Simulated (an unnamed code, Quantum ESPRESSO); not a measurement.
# 3 layers of hexagonal BN between Cu(111) leads, 3.2 Å off each face: ballistic transmission, part 2 of 3

How well does the junction conduct in the ballistic limit? It is: 3 layers of hexagonal BN between Cu(111) leads, 3.2 Å off each face.

Quantum ESPRESSO 7.5; plane-wave DFT, LDA, GBRV ultrasoft pseudopotentials; cross-check by the unnamed code with PAW datasets.

So far. Step 2 (Self-consistent run): The run needed 65 iterations to bring the estimated error under 1e-07 Ry; the largest force on any atom, held or free, is 0.59 eV/Å.

### Step 3. The open system

Level of this step: transmission by pwcond, lead and junction from one cell; plane-wave DFT, LDA, GBRV ultrasoft pseudopotentials (Quantum ESPRESSO).

prefixt takes both regions from one run: the lead from 0 to bdl, the scattering region from bdl to bds (units of alat). ikind = 1 puts the same lead on both sides. The program's T_tot counts both spins in a run without spin; the tables below give T per spin.

cond.in

```
&inputcond
  outdir = './out'
  prefixt = 'scf'
  tran_file = 'cond.dat'
  bdl = 2.4494897430
  bds = 14.8720329072
  ikind = 1
  ewind = 4.0
  epsproj = 1e-05
  nz1 = 7
  energy0 = 0.4
  denergy = -0.4
/
10
  0.00000000 0.00000000 0.01562500
  0.00000000 0.12500000 0.09375000
  0.00000000 0.25000000 0.09375000
  0.00000000 0.37500000 0.09375000
  0.00000000 0.50000000 0.04687500
  0.12500000 0.25000000 0.09375000
  0.12500000 0.37500000 0.18750000
  0.12500000 0.50000000 0.18750000
  0.25000000 0.50000000 0.09375000
  0.25000000 0.62500000 0.09375000
3
```

The run is started by

```console
> OMP_NUM_THREADS=1 mpirun -n 4 pwcond.x -in cond.in > cond.out
```

What it wrote:

```text
[banner, memory and clock lines left out]
Program PWCOND v.7.5 starts

          URL

     ./out/scf.save/

     IMPORTANT: XC functional enforced from input :
     Exchange-correlation= PZ
                           (   1   1   0   0   0   0   0)
     Any further DFT definition will be discarded
     Please, verify this is what you really want

     Check: negative core charge=   -0.000001
     Reading collected, re-writing distributed wavefunctions

===== INPUT FILE containing all the regions =====

     GEOMETRY:

     lattice parameter (alat)  =       4.8639  a.u.
     the volume                =    1482.0291 (a.u.)^3
     the cross section         =      20.4881 (a.u.)^2
     l of the unit cell        =      14.8720 (alat)
     number of atoms/cell      =           19
     number of atomic types    =            3

     crystal axes: (cart. coord. in units of alat)
               a(1) = (  1.0000  0.0000  0.0000 )
               a(2) = (  0.5000  0.8660  0.0000 )
               a(3) = (  0.0000  0.0000 14.8720 )

   Cartesian axes

     site n.     atom                  positions (alat units)
          1        Cu     tau(  1)=(  0.0000  0.0000 14.8720  )
          2        Cu     tau(  2)=(  0.5000  0.2887  0.8165  )
          3        Cu     tau(  3)=(  1.0000  0.5774  1.6330  )
          4        Cu     tau(  4)=(  0.0000  0.0000  2.4495  )
          5        Cu     tau(  5)=(  0.5000  0.2887  3.2660  )
          6        Cu     tau(  6)=(  1.0000  0.5774  4.0825  )
          7        B      tau(  7)=(  1.0000  0.5774  5.3257  )
          8        N      tau(  8)=(  0.0000  0.0000  5.3257  )
          9        B      tau(  9)=(  0.0000  0.0000  6.6195  )
         10        N      tau( 10)=(  1.0000  0.5774  6.6195  )
         11        B      tau( 11)=(  1.0000  0.5774  7.9133  )
         12        N      tau( 12)=(  0.0000  0.0000  7.9133  )
         13        Cu     tau( 13)=(  1.0000  0.5774  9.1566  )
         14        Cu     tau( 14)=(  0.0000  0.0000  9.9731  )
         15        Cu     tau( 15)=(  0.5000  0.2887 10.7896  )
         16        Cu     tau( 16)=(  1.0000  0.5774 11.6060  )
         17        Cu     tau( 17)=(  0.0000  0.0000 12.4225  )
         18        Cu     tau( 18)=(  0.5000  0.2887 13.2390  )
         19        Cu     tau( 19)=(  1.0000  0.5774 14.0555  )

     nr1s                      =           20
     nr2s                      =           20
     nr3s                      =          300
     nr1sx                     =           20
     nr2sx                     =           20
     nr3sx                     =          300
     nr1                       =           24
     nr2                       =           24
     nr3                       =          360
     nr1x                      =           24
     nr2x                      =           24
     nr3x                      =          360

 _______________________________
  Radii of nonlocal spheres:

     type       ibeta     ang. mom.          radius (alat units)
       Cu         1         0                    0.3212
       Cu         2         0                    0.3212
       Cu         3         1                    0.3212
       Cu         4         1                    0.3212
       Cu         5         2                    0.3212
       Cu         6         2                    0.3212
       B          1         0                    0.2572
       B          2         0                    0.2572
       B          3         1                    0.2572
       B          4         1                    0.2572
       N          1         0                    0.2485
       N          2         0                    0.2485
       N          3         1                    0.2485
       N          4         1                    0.2485
----- General information -----

--- T calc. with identical leads (ikind=1) ---

     nrx                       =           20
     nry                       =           20
     nz1                       =            7

     energy0               =         4.0E-01
     denergy               =        -4.0E-01
     nenergy               =          3
     ecut2d                =         4.0E+01
     ewind                 =         4.0E+00
     epsproj               =         1.0E-05

     number of k_|| points=   10
                       cryst. coord.
        k(    1) = (   0.0000000   0.0000000), wk =   0.0156250
        k(    2) = (   0.0000000   0.1250000), wk =   0.0937500
        k(    3) = (   0.0000000   0.2500000), wk =   0.0937500
        k(    4) = (   0.0000000   0.3750000), wk =   0.0937500
        k(    5) = (   0.0000000   0.5000000), wk =   0.0468750
        k(    6) = (   0.1250000   0.2500000), wk =   0.0937500
        k(    7) = (   0.1250000   0.3750000), wk =   0.1875000
        k(    8) = (   0.1250000   0.5000000), wk =   0.1875000
        k(    9) = (   0.2500000   0.5000000), wk =   0.0937500
        k(   10) = (   0.2500000   0.6250000), wk =   0.0937500
----- Information about left/right lead -----

     nocros                   =           18
     noins                    =           36
     norb                     =           72
     norbf                    =          246
     nrz                      =           49

      iorb      type   ibeta   ang. mom.   m       position (alat)
        1        1       1        0        1   taunew(   1)=(  0.0000  0.0000  0.0000)
        2        1       2        0        1   taunew(   2)=(  0.0000  0.0000  0.0000)
        3        1       3        1        1   taunew(   3)=(  0.0000  0.0000  0.0000)
        4        1       3        1        2   taunew(   4)=(  0.0000  0.0000  0.0000)
        5        1       3        1        3   taunew(   5)=(  0.0000  0.0000  0.0000)
        6        1       4        1        1   taunew(   6)=(  0.0000  0.0000  0.0000)
        7        1       4        1        2   taunew(   7)=(  0.0000  0.0000  0.0000)
        8        1       4        1        3   taunew(   8)=(  0.0000  0.0000  0.0000)
        9        1       5        2        1   taunew(   9)=(  0.0000  0.0000  0.0000)
       10        1       5        2        2   taunew(  10)=(  0.0000  0.0000  0.0000)
       11        1       5        2        3   taunew(  11)=(  0.0000  0.0000  0.0000)
       12        1       5        2        4   taunew(  12)=(  0.0000  0.0000  0.0000)
       13        1       5        2        5   taunew(  13)=(  0.0000  0.0000  0.0000)
       14        1       6        2        1   taunew(  14)=(  0.0000  0.0000  0.0000)
       15        1       6        2        2   taunew(  15)=(  0.0000  0.0000  0.0000)
       16        1       6        2        3   taunew(  16)=(  0.0000  0.0000  0.0000)
[...]
182        1       4        1        3   taunew( 182)=(  0.0000  0.0000  9.9731)
      183        1       5        2        1   taunew( 183)=(  0.0000  0.0000  9.9731)
      184        1       5        2        2   taunew( 184)=(  0.0000  0.0000  9.9731)
      185        1       5        2        3   taunew( 185)=(  0.0000  0.0000  9.9731)
      186        1       5        2        4   taunew( 186)=(  0.0000  0.0000  9.9731)
      187        1       5        2        5   taunew( 187)=(  0.0000  0.0000  9.9731)
      188        1       6        2        1   taunew( 188)=(  0.0000  0.0000  9.9731)
      189        1       6        2        2   taunew( 189)=(  0.0000  0.0000  9.9731)
      190        1       6        2        3   taunew( 190)=(  0.0000  0.0000  9.9731)
      191        1       6        2        4   taunew( 191)=(  0.0000  0.0000  9.9731)
      192        1       6        2        5   taunew( 192)=(  0.0000  0.0000  9.9731)
      193        1       1        0        1   taunew( 193)=(  0.5000  0.2887 10.7896)
      194        1       2        0        1   taunew( 194)=(  0.5000  0.2887 10.7896)
      195        1       3        1        1   taunew( 195)=(  0.5000  0.2887 10.7896)
      196        1       3        1        2   taunew( 196)=(  0.5000  0.2887 10.7896)
      197        1       3        1        3   taunew( 197)=(  0.5000  0.2887 10.7896)
      198        1       4        1        1   taunew( 198)=(  0.5000  0.2887 10.7896)
      199        1       4        1        2   taunew( 199)=(  0.5000  0.2887 10.7896)
      200        1       4        1        3   taunew( 200)=(  0.5000  0.2887 10.7896)
      201        1       5        2        1   taunew( 201)=(  0.5000  0.2887 10.7896)
      202        1       5        2        2   taunew( 202)=(  0.5000  0.2887 10.7896)
      203        1       5        2        3   taunew( 203)=(  0.5000  0.2887 10.7896)
      204        1       5        2        4   taunew( 204)=(  0.5000  0.2887 10.7896)
      205        1       5        2        5   taunew( 205)=(  0.5000  0.2887 10.7896)
      206        1       6        2        1   taunew( 206)=(  0.5000  0.2887 10.7896)
      207        1       6        2        2   taunew( 207)=(  0.5000  0.2887 10.7896)
      208        1       6        2        3   taunew( 208)=(  0.5000  0.2887 10.7896)
      209        1       6        2        4   taunew( 209)=(  0.5000  0.2887 10.7896)
      210        1       6        2        5   taunew( 210)=(  0.5000  0.2887 10.7896)
      211        1       1        0        1   taunew( 211)=(  1.0000  0.5774 11.6060)
      212        1       2        0        1   taunew( 212)=(  1.0000  0.5774 11.6060)
      213        1       3        1        1   taunew( 213)=(  1.0000  0.5774 11.6060)
      214        1       3        1        2   taunew( 214)=(  1.0000  0.5774 11.6060)
      215        1       3        1        3   taunew( 215)=(  1.0000  0.5774 11.6060)
      216        1       4        1        1   taunew( 216)=(  1.0000  0.5774 11.6060)
      217        1       4        1        2   taunew( 217)=(  1.0000  0.5774 11.6060)
      218        1       4        1        3   taunew( 218)=(  1.0000  0.5774 11.6060)
      219        1       5        2        1   taunew( 219)=(  1.0000  0.5774 11.6060)
      220        1       5        2        2   taunew( 220)=(  1.0000  0.5774 11.6060)
      221        1       5        2        3   taunew( 221)=(  1.0000  0.5774 11.6060)
      222        1       5        2        4   taunew( 222)=(  1.0000  0.5774 11.6060)
      223        1       5        2        5   taunew( 223)=(  1.0000  0.5774 11.6060)
      224        1       6        2        1   taunew( 224)=(  1.0000  0.5774 11.6060)
      225        1       6        2        2   taunew( 225)=(  1.0000  0.5774 11.6060)
      226        1       6        2        3   taunew( 226)=(  1.0000  0.5774 11.6060)
      227        1       6        2        4   taunew( 227)=(  1.0000  0.5774 11.6060)
      228        1       6        2        5   taunew( 228)=(  1.0000  0.5774 11.6060)
      229        1       1        0        1   taunew( 229)=(  0.0000  0.0000 12.4225)
      230        1       2        0        1   taunew( 230)=(  0.0000  0.0000 12.4225)
      231        1       3        1        1   taunew( 231)=(  0.0000  0.0000 12.4225)
      232        1       3        1        2   taunew( 232)=(  0.0000  0.0000 12.4225)
      233        1       3        1        3   taunew( 233)=(  0.0000  0.0000 12.4225)
      234        1       4        1        1   taunew( 234)=(  0.0000  0.0000 12.4225)
      235        1       4        1        2   taunew( 235)=(  0.0000  0.0000 12.4225)
      236        1       4        1        3   taunew( 236)=(  0.0000  0.0000 12.4225)
      237        1       5        2        1   taunew( 237)=(  0.0000  0.0000 12.4225)
      238        1       5        2        2   taunew( 238)=(  0.0000  0.0000 12.4225)
      239        1       5        2        3   taunew( 239)=(  0.0000  0.0000 12.4225)
      240        1       5        2        4   taunew( 240)=(  0.0000  0.0000 12.4225)
      241        1       5        2        5   taunew( 241)=(  0.0000  0.0000 12.4225)
      242        1       6        2        1   taunew( 242)=(  0.0000  0.0000 12.4225)
      243        1       6        2        2   taunew( 243)=(  0.0000  0.0000 12.4225)
      244        1       6        2        3   taunew( 244)=(  0.0000  0.0000 12.4225)
      245        1       6        2        4   taunew( 245)=(  0.0000  0.0000 12.4225)
      246        1       6        2        5   taunew( 246)=(  0.0000  0.0000 12.4225)
 ngper, shell number =           61           9
 ngper, n2d =           61          55
---  E-Ef =    0.4000000  k =    0.0000000   0.0000000
---  ie =          1  ik =          1
 Nchannels of the left tip =            0
 Right moving states:
   k1(2pi/a)   k2(2pi/a)   E-Ef (eV)
 Left moving states:
   k1(2pi/a)   k2(2pi/a)   E-Ef (eV)

 to transmit
          E-Ef(ev), T =    0.4000000   0.0000000
---  E-Ef =    0.0000000  k =    0.0000000   0.0000000
---  ie =          2  ik =          1
 Nchannels of the left tip =            0
 Right moving states:
   k1(2pi/a)   k2(2pi/a)   E-Ef (eV)
 Left moving states:
   k1(2pi/a)   k2(2pi/a)   E-Ef (eV)

 to transmit
          E-Ef(ev), T =    0.0000000   0.0000000
---  E-Ef =   -0.4000000  k =    0.0000000   0.0000000
---  ie =          3  ik =          1
 Nchannels of the left tip =            0
 Right moving states:
   k1(2pi/a)   k2(2pi/a)   E-Ef (eV)
 Left moving states:
   k1(2pi/a)   k2(2pi/a)   E-Ef (eV)

 to transmit
          E-Ef(ev), T =   -0.4000000   0.0000000
 ngper, shell number =           61          34
 ngper, n2d =           61          60
[... further energies and points left out ...]
---  E-Ef =    0.4000000  k =    0.2500000   0.6250000
---  ie =          1  ik =         10
 Nchannels of the left tip =            0
 Right moving states:
   k1(2pi/a)   k2(2pi/a)   E-Ef (eV)
 Left moving states:
   k1(2pi/a)   k2(2pi/a)   E-Ef (eV)

 to transmit
          E-Ef(ev), T =    0.4000000   0.0000000
---  E-Ef =    0.0000000  k =    0.2500000   0.6250000
---  ie =          2  ik =         10
 Nchannels of the left tip =            0
 Right moving states:
   k1(2pi/a)   k2(2pi/a)   E-Ef (eV)
 Left moving states:
   k1(2pi/a)   k2(2pi/a)   E-Ef (eV)

 to transmit
          E-Ef(ev), T =    0.0000000   0.0000000
---  E-Ef =   -0.4000000  k =    0.2500000   0.6250000
---  ie =          3  ik =         10
 Nchannels of the left tip =            0
 Right moving states:
   k1(2pi/a)   k2(2pi/a)   E-Ef (eV)
 Left moving states:
   k1(2pi/a)   k2(2pi/a)   E-Ef (eV)

 to transmit
          E-Ef(ev), T =   -0.4000000   0.0000000
   T_tot     0.40000      0.24305E-03
   T_tot     0.00000      0.26617E-03
   T_tot    -0.40000      0.18290E-03

Note: The following floating-point exceptions are signalling: IEEE_UNDERFLOW_FLAG
Note: The following floating-point exceptions are signalling: IEEE_UNDERFLOW_FLAG
Note: The following floating-point exceptions are signalling: IEEE_UNDERFLOW_FLAG
Note: The following floating-point exceptions are signalling: IEEE_UNDERFLOW_FLAG
```

Hardware: 4 MPI ranks of Arm Neoverse V2, shared host.

Read from the output:

| Quantity | Value |
| --- | --- |
| lead channels at the Fermi level, one spin | 0.8906 |
| transmission at the Fermi level, one spin | 1.33e-4 |
| conductance | 1.33e-4 G₀ |

Per spin; mean over the k mesh across the current. Open channels, zone mean against energy, zero at the Fermi level:

```
energy (eV)  open channels, zone mean
     -0.400                     0.797
      0.000                     0.891
      0.400                     0.891
```

Per spin; mean over the k mesh across the current. The transmission, zone mean by energy, zero at the Fermi level:

```
energy (eV)  transmission, zone mean
     -0.400                   9.1e-5
      0.000                   1.3e-4
      0.400                   1.2e-4
```

At 0.000 eV; k in fractions of b1, b2. Transmission by k point:

```
   k1     k2   weight         t  channels
    0      0  0.01562         0         0
    0  0.125  0.09375  0.001043         1
    0   0.25  0.09375   1.15e-4         1
    0  0.375  0.09375   6.95e-6         1
    0    0.5  0.04688   1.20e-5         1
0.125   0.25  0.09375   1.92e-4         1
0.125  0.375   0.1875   2.76e-5         1
0.125    0.5   0.1875   9.50e-7         1
 0.25    0.5  0.09375   3.00e-7         1
 0.25  0.625  0.09375         0         0
```

At no point does T exceed the number of channels.

(Continued in part 3 of 3.)

[Logs are printed without paths, hosts, clocks, repeated set-up lines and the standing remarks that a program may print on its own settings, such as how far it seeks lower states.]

[Hosts, paths, dates, database ids (printed as entryN), source tags and the programs' standing remarks are cut or masked in the printed files.]

[Maps of the electrostatic potential energy from the unnamed code leave out the sawtooth potential of an applied field or a dipole correction, so their vacuum need not be flat; planar profiles and work functions include it.]
